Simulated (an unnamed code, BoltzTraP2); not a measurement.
## CsTlI2 (invented, alpha-NaFeO2 type): deformation potentials from strained cells

Wanted: volume and shear deformation potentials of CsTlI2 (invented, alpha-NaFeO2 type), with elastic constants from the same runs. The cell was relaxed beforehand at this level; its volume lies 3.3 % under that of the starting entry.

Calculated with the unnamed code; DFT PBE, scalar-relativistic, plane waves, PAW.

Most raw output is cut from this account.

## (1) The structure

It takes space group R-3m (No. 166, trigonal). Conventional cell: a = 5.289 Å, b = 5.289 Å, c = 25.964 Å, α = 90.00°, β = 90.00°, γ = 120.00°. Cs has 6 I at 3.87 Å nearest. Tl has 6 I at 3.62 Å nearest. I has 3 Tl at 3.62 Å and 3 Cs at 3.87 Å nearest. Farther neighbours and most contacts between anions are not listed.

## (2) Tighter thresholds

The runs that follow take small differences, which need a base closer to rest than an ordinary relaxation gives.

input.yaml

```yaml
crystal:
  lattice:
    - [2.6446429403, 1.5268853135, 8.6546039645]
    - [-2.6446429403, 1.5268853135, 8.6546039645]
    - [0.0, -3.053770627, 8.6546039645]
  atoms:
    - { symbol: Cs, position: [1.0, 0.0, 0.0] }
    - { symbol: Tl, position: [0.5, 0.5, 0.5] }
    - { symbol: I, position: [0.2416258981, 0.2416258981, 0.2416258981] }
    - { symbol: I, position: [0.7583741019, 0.7583741019, 0.7583741019] }
kpoints:
  mp_grid: { grid: [6, 6, 6] }
hamiltonian:
  xc: pbe
scf:
  occupations: { method: fixed }
output:
  forces: true
  stress: true
  eigenvalues: true
relax:
  adjacent_minimum: "off"
  f_tol: 0.001
  max_steps: 60
  cell: { stress_tol: 0.01 }
```

Run with:

```sh
> dft run input.yaml --threads 2 --pin off --max-ram 5120MiB --backend cpu --events-out ev --progress --plain --runs-dir out
```

Run time: 9 s. Hardware: 2 threads of Intel Xeon Platinum 8488C (Sapphire Rapids), shared host; peak memory 0.64 GiB; 18 s of CPU time.

Little changed from the start: no atom moved by 0.005 Å and no cell edge by 0.1 %.

This step gave:

- free energy: -32145.1988 eV
- pressure: -0.005779 GPa
- energy per atom: -8036.2997 eV
- volume per atom: 52.42 Å³
- VBM k: 0.1667, -0.5, -0.1667
- CBM k: -0.5, -0.5, -0.5
- gap on the ground-state mesh: 3.099 eV
- direct gap on the ground-state mesh: 3.172 eV

## (3) Curvature at the band edges

Central differences along 13 directions give the curvature at each extremum. Two step lengths are used, which the caption names.

input.yaml, the sections that differ from step 2:

```yaml
scf:
  occupations: { method: gaussian, width: 0.01 }
  n_extra_bands: 10
output:
  eigenvalues: true
  eigenstates:
    kpoints:
      - [-0.5, -0.5, -0.5]
      - [-0.496632736, -0.503367264, -0.5]
      - [-0.498055909, -0.498055909, -0.503888182]
      - [-0.488980616, -0.488980616, -0.488980616]
      - [-0.496244305, -0.501006335, -0.50274936]
      - [-0.498993665, -0.503755695, -0.49725064]
      - [-0.489827104, -0.494589134, -0.492208119]
      - [-0.505410866, -0.510172896, -0.507791881]
      [... 204 more points cut here ...]
checkpoint:
  read: start.run
  write: ck
  compress: false
  write_wavefunctions: false
  write_every: 100000
# crystal, kpoints, hamiltonian: as in step 2
# relax: removed
```

Run time: 21 s. Hardware: 2 threads; peak memory 1 GiB; 41 s of CPU time.

Numbers from this step:

* free energy: -32145.1989 eV
* gap: 3.074 eV
* least direct gap at the extrema: 3.172 eV

Principal masses from central differences at 0.008 and 0.03 1/Å; none where several bands meet, where no mass tensor could be fitted or where the gap at the point is too small for a parabola. Band extrema:

```
      band               point       k1      k2       k3  valleys in the zone  degeneracy  E - E_VBM (eV)  direct gap there (eV)  m1 (m_e)  m2 (m_e)  m3 (m_e)  DOS mass of one valley (m_e)  conductivity mass (m_e)  non-parabolicity (1/eV)
conduction                   T     -0.5    -0.5     -0.5                    1           1           3.074                  3.172     0.367     0.367     0.878                          0.49                    0.455                        -
conduction                   L        0       0     -0.5                    3           1           3.706                  3.754         -         -         -                             -                        -                        -
   valence  (-0.76,-0.5,-0.24)   0.2363    -0.5  -0.2363                    6           1               0                   4.18     0.817      2.45      3.07                          1.83                     1.53                        -
   valence       (0,0.23,0.23)  -0.0011  0.2321   0.2321                    6           1         -0.0402                  3.551     0.811      2.03      2.37                          1.57                      1.4                        -
```

The refined gap is 3.074 eV, 25 meV under the value on the ground-state mesh, which misses an extremum. Spin–orbit coupling is left out, and with these heavy atoms it can move the edges and change the masses.

## (4) Strained cell: uniform, +0.5 %

Uniform scaling of the cell gives the volume potentials and the stiffness against it.

The cell differs from the one that the last finished run ended in (a 9.178 → 9.223 Å, b 9.178 → 9.223 Å, c 9.178 → 9.223 Å).

input.yaml

```yaml
crystal:
  lattice:
    - [2.657866155, 1.5345197401, 8.6978769843]
    - [-2.657866155, 1.5345197401, 8.6978769843]
    - [0.0, -3.0690394801, 8.6978769843]
  atoms:
    - { symbol: Cs, position: [1.0, 0.0, 0.0] }
    - { symbol: Tl, position: [0.5, 0.5, 0.5] }
    - { symbol: I, position: [0.2416258981, 0.2416258981, 0.2416258981] }
    - { symbol: I, position: [0.7583741019, 0.7583741019, 0.7583741019] }
kpoints:
  mp_grid: { grid: [6, 6, 6] }
hamiltonian:
  xc: pbe
scf:
  occupations: { method: gaussian, width: 0.01 }
  n_extra_bands: 7
output:
  forces: true
  stress: true
  eigenvalues: true
  eigenstates:
    kpoints:
      - [0.5, 0.5, 0.5]
      - [0.0, 0.0, 0.5]
      - [0.0, 0.5, 0.0]
      - [0.5, 0.0, 0.0]
      - [-0.236304066, 0.5, 0.236304066]
      - [-0.236304066, 0.236304066, 0.5]
      - [0.5, -0.236304066, 0.236304066]
  write_potential: true
  volumetric_format: npy
relax:
  adjacent_minimum: "off"
  f_tol: 0.002
  max_steps: 30
```

Wall time 8.6 s (2 threads); peak memory 0.66 GiB.

No atom moved by 0.005 Å in the relaxation.

From the run's Fermi level; bands 1 to 28 are filled. Levels at the listed points:

```
     k1       k2      k3  band 26 (eV)  band 27 (eV)  band 28 (eV)  band 29 (eV)  band 30 (eV)  band 31 (eV)
    0.5      0.5     0.5        -1.938        -1.938        -1.623         1.552         2.757         2.757
      0        0     0.5        -1.971        -1.931        -1.576         2.181         3.158         3.179
      0      0.5       0        -1.971        -1.931        -1.576         2.181         3.158         3.179
    0.5        0       0        -1.971        -1.931        -1.576         2.181         3.158         3.179
-0.2363      0.5  0.2363        -1.962         -1.96        -1.529         2.648         2.738         3.149
-0.2363   0.2363     0.5        -1.962         -1.96        -1.529         2.648         2.738         3.149
    0.5  -0.2363  0.2363        -1.962         -1.96        -1.529         2.648         2.738         3.149
```

The pressure is -0.16 GPa.

## (5) Strained cell: uniform, -0.5 %

The opposite sign, so that central differences cancel the even orders.

The cell differs from the one that the last finished run ended in (a 9.223 → 9.132 Å, b 9.223 → 9.132 Å, c 9.223 → 9.132 Å).

input.yaml: that of step 4 with these lines changed.

```diff
@@ -2,5 +2,5 @@
   lattice:
-    - [2.657866155, 1.5345197401, 8.6978769843]
-    - [-2.657866155, 1.5345197401, 8.6978769843]
-    - [0.0, -3.0690394801, 8.6978769843]
+    - [2.6314197256, 1.5192508869, 8.6113309447]
+    - [-2.6314197256, 1.5192508869, 8.6113309447]
+    - [0.0, -3.0385017739, 8.6113309447]
   atoms:
```

Wall time 8.6 s (2 threads); peak memory 0.65 GiB; 17 s of CPU time.

No atom moved by 0.005 Å in the relaxation.

From the run's Fermi level; bands 1 to 28 are filled. Levels at the listed points:

```
     k1       k2      k3  band 26 (eV)  band 27 (eV)  band 28 (eV)  band 29 (eV)  band 30 (eV)  band 31 (eV)
    0.5      0.5     0.5        -1.984        -1.984        -1.621         1.546         2.757         2.757
      0        0     0.5         -2.01        -1.972        -1.566         2.182         3.185         3.217
      0      0.5       0         -2.01        -1.972        -1.566         2.182         3.185         3.217
    0.5        0       0         -2.01        -1.972        -1.566         2.182         3.185         3.217
-0.2363      0.5  0.2363        -2.003        -2.002        -1.518         2.664          2.77          3.19
-0.2363   0.2363     0.5        -2.003        -2.002        -1.518         2.664          2.77          3.19
    0.5  -0.2363  0.2363        -2.003        -2.002        -1.518         2.664          2.77          3.19
```

The pressure is 0.16 GPa.

## (6) Strained cell: along x, +0.5 %

A stretch along x gives the potentials and stresses for that axis.

The cell differs from the one that the last finished run ended in (a 9.132 → 9.181 Å, b 9.132 → 9.181 Å, c 9.132 → 9.178 Å).

input.yaml: that of step 5 with these lines changed.

```diff
@@ -2,5 +2,5 @@
   lattice:
-    - [2.6314197256, 1.5192508869, 8.6113309447]
-    - [-2.6314197256, 1.5192508869, 8.6113309447]
-    - [0.0, -3.0385017739, 8.6113309447]
+    - [2.657866155, 1.5268853135, 8.6546039645]
+    - [-2.657866155, 1.5268853135, 8.6546039645]
+    - [0.0, -3.053770627, 8.6546039645]
   atoms:
```

Wall time 17 s (2 threads); peak memory 0.79 GiB; 32 s of CPU time.

No atom moved by 0.005 Å in the relaxation.

From the run's Fermi level; bands 1 to 28 are filled. Levels at the listed points:

```
     k1       k2      k3  band 26 (eV)  band 27 (eV)  band 28 (eV)  band 29 (eV)  band 30 (eV)  band 31 (eV)
    0.5      0.5     0.5        -1.958        -1.951        -1.623         1.548         2.745          2.76
      0        0     0.5        -1.982        -1.949        -1.575         2.171         3.159         3.199
      0      0.5       0        -1.982        -1.942         -1.57         2.186         3.171         3.194
    0.5        0       0        -1.982        -1.942         -1.57         2.186         3.171         3.194
-0.2363      0.5  0.2363        -1.973        -1.971        -1.526         2.648          2.75         3.164
-0.2363   0.2363     0.5        -1.972        -1.971        -1.522         2.659         2.756         3.159
    0.5  -0.2363  0.2363        -1.973        -1.971        -1.526         2.648          2.75         3.164
```

## (7) Strained cell: along x, -0.5 %

The same strain reversed: the difference of the two runs gives the linear term.

The cell differs from the one that the last finished run ended in (γ 33.7 → 33.3°; other edges change by under 0.2 %).

input.yaml: that of step 6 with these lines changed.

```diff
@@ -2,4 +2,4 @@
   lattice:
-    - [2.657866155, 1.5268853135, 8.6546039645]
-    - [-2.657866155, 1.5268853135, 8.6546039645]
+    - [2.6314197256, 1.5268853135, 8.6546039645]
+    - [-2.6314197256, 1.5268853135, 8.6546039645]
     - [0.0, -3.053770627, 8.6546039645]
```

It took 16 s on 2 threads; peak memory 0.79 GiB.

No atom moved by 0.005 Å in the relaxation.

From the run's Fermi level; bands 1 to 28 are filled. Levels at the listed points:

```
     k1       k2      k3  band 26 (eV)  band 27 (eV)  band 28 (eV)  band 29 (eV)  band 30 (eV)  band 31 (eV)
    0.5      0.5     0.5        -1.971        -1.964        -1.621          1.55         2.754          2.77
      0        0     0.5            -2        -1.954        -1.569         2.192         3.184         3.198
      0      0.5       0            -2        -1.962        -1.574         2.177         3.169         3.204
    0.5        0       0            -2        -1.962        -1.574         2.177         3.169         3.204
-0.2363      0.5  0.2363        -1.993        -1.991        -1.522         2.663         2.758         3.175
-0.2363   0.2363     0.5        -1.993        -1.991        -1.527         2.652         2.752         3.179
    0.5  -0.2363  0.2363        -1.993        -1.991        -1.522         2.663         2.758         3.175
```

## (8) Strained cell: along z, +0.5 %

A stretch along z gives the potentials and stresses for that axis.

The cell differs from the one that the last finished run ended in (a 9.174 → 9.218 Å, b 9.174 → 9.218 Å, c 9.178 → 9.218 Å).

input.yaml: that of step 7 with these lines changed.

```diff
@@ -2,5 +2,5 @@
   lattice:
-    - [2.6314197256, 1.5268853135, 8.6546039645]
-    - [-2.6314197256, 1.5268853135, 8.6546039645]
-    - [0.0, -3.053770627, 8.6546039645]
+    - [2.6446429403, 1.5268853135, 8.6978769843]
+    - [-2.6446429403, 1.5268853135, 8.6978769843]
+    - [0.0, -3.053770627, 8.6978769843]
   atoms:
```

The job ended after 8.8 s (2 threads; peak memory 0.63 GiB).

From the run's Fermi level; bands 1 to 28 are filled. Levels at the listed points:

```
     k1       k2      k3  band 26 (eV)  band 27 (eV)  band 28 (eV)  band 29 (eV)  band 30 (eV)  band 31 (eV)
    0.5      0.5     0.5        -1.952        -1.952        -1.621         1.554         2.767         2.767
      0        0     0.5         -1.99        -1.946        -1.578         2.182         3.165         3.186
      0      0.5       0         -1.99        -1.946        -1.578         2.182         3.165         3.186
    0.5        0       0         -1.99        -1.946        -1.578         2.182         3.165         3.186
-0.2363      0.5  0.2363        -1.982         -1.98        -1.528         2.655         2.742         3.162
-0.2363   0.2363     0.5        -1.982         -1.98        -1.528         2.655         2.742         3.162
    0.5  -0.2363  0.2363        -1.982         -1.98        -1.528         2.655         2.742         3.162
```

## (9) Strained cell: along z, -0.5 %

The cell differs from the one that the last finished run ended in (a 9.218 → 9.137 Å, b 9.218 → 9.137 Å, c 9.218 → 9.137 Å, α 33.3 → 33.7°, β 33.3 → 33.7°, γ 33.3 → 33.7°).

input.yaml: that of step 8 with these lines changed.

```diff
@@ -2,5 +2,5 @@
   lattice:
-    - [2.6446429403, 1.5268853135, 8.6978769843]
-    - [-2.6446429403, 1.5268853135, 8.6978769843]
-    - [0.0, -3.053770627, 8.6978769843]
+    - [2.6446429403, 1.5268853135, 8.6113309447]
+    - [-2.6446429403, 1.5268853135, 8.6113309447]
+    - [0.0, -3.053770627, 8.6113309447]
   atoms:
```

Elapsed: 9.1 s, on 2 threads; peak memory 0.65 GiB; 18 s of CPU time.

[end of part 1 of 2]

[Launcher and loader lines and one remark on files are left out of these logs.]

[Logs are printed without paths, hosts, clocks, repeated set-up lines and the standing remarks that a program may print on its own settings, such as how far it seeks lower states.]

[Hosts, paths, dates, database ids (printed as entryN), source tags and the programs' standing remarks are cut or masked in the printed files.]
